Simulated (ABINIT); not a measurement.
System: RbCaH3, space group Pm-3m.

It takes space group Pm-3m (No. 221, cubic). Conventional cell: a = 4.397 Å, b = 4.397 Å, c = 4.397 Å, α = 90.00°, β = 90.00°, γ = 90.00°. Rb has 12 H at 3.11 Å nearest. Ca has 6 H at 2.20 Å nearest. Nearest to H lie 2 Ca at 2.20 Å and 4 Rb at 3.11 Å and 8 H at 3.11 Å. Farther neighbours are not listed.

```xyz
5
Lattice="4.3972 0.0000 0.0000 0.0000 4.3972 0.0000 0.0000 0.0000 4.3972" Properties=species:S:1:pos:R:3 pbc="T T T"
Rb    0.0000    0.0000    0.0000
Ca    2.1986    2.1986    2.1986
H     2.1986    2.1986    0.0000
H     2.1986    0.0000    2.1986
H     0.0000    2.1986    2.1986
```

Level of theory: DFT LDA, scalar-relativistic, plane waves, PseudoDojo stringent norm-conserving pseudopotentials, in ABINIT 10.8.3. Settings: cutoff 31 Ha, 4×4×4 k-mesh, nonlocal form spherical harmonics, fixed occupations, q point (0, 0, 0), field response on, tolvrs 1.00e-10.

The structure was built from a prototype and need not be the compound's stable phase.

Q: What does the calculation give for the Born charge (rows field, columns displacement), before the sum rule?

Neutrality makes the Born charges add up to zero, which they do to 0.01 e. The most electronegative element, H, alone carries negative charge. Symmetry leaves 3 kinds of site among the 5 atoms, and equivalent atoms share their principal values. Mean Born charge (rows field, columns displacement), before the sum rule: Rb1 1.09, Ca2 1.74, H3 -0.95 e.

Born charge (rows field, columns displacement), before the sum rule (e), principal values of the symmetric part by kind of site:

```tsv
atom	atoms with these values	low	middle	high	mean
Rb1	1	1.09	1.09	1.09	1.09
Ca2	1	1.74	1.74	1.74	1.74
H3	3	-1.07	-0.88	-0.88	-0.95
```

In full for Rb1:

```
1.09 0.00 0.00
0.00 1.09 0.00
0.00 0.00 1.09
```

Wall times in the study that this comes from, which may hold more runs than are used here (ABINIT, LDA, RbCaH3, 5 atoms, k-mesh 4×4×4, cutoff 31 Ha), all on 4 MPI ranks of Arm Neoverse V1, shared host:

| run | wall time |
| --- | --- |
| single point | 11 s |
| zone-centre linear response | 2.5 min |

Each time is that of one step. Some steps read the files of earlier runs, which need not all be listed here.

[Host names and launcher messages were left out of these logs when they were recorded.]

[Logs are printed without paths, hosts, clocks, repeated set-up lines and the standing remarks that a program may print on its own settings, such as how far it seeks lower states.]

[Hosts, paths, dates, database ids (printed as entryN), source tags and the programs' standing remarks are cut or masked in the printed files.]
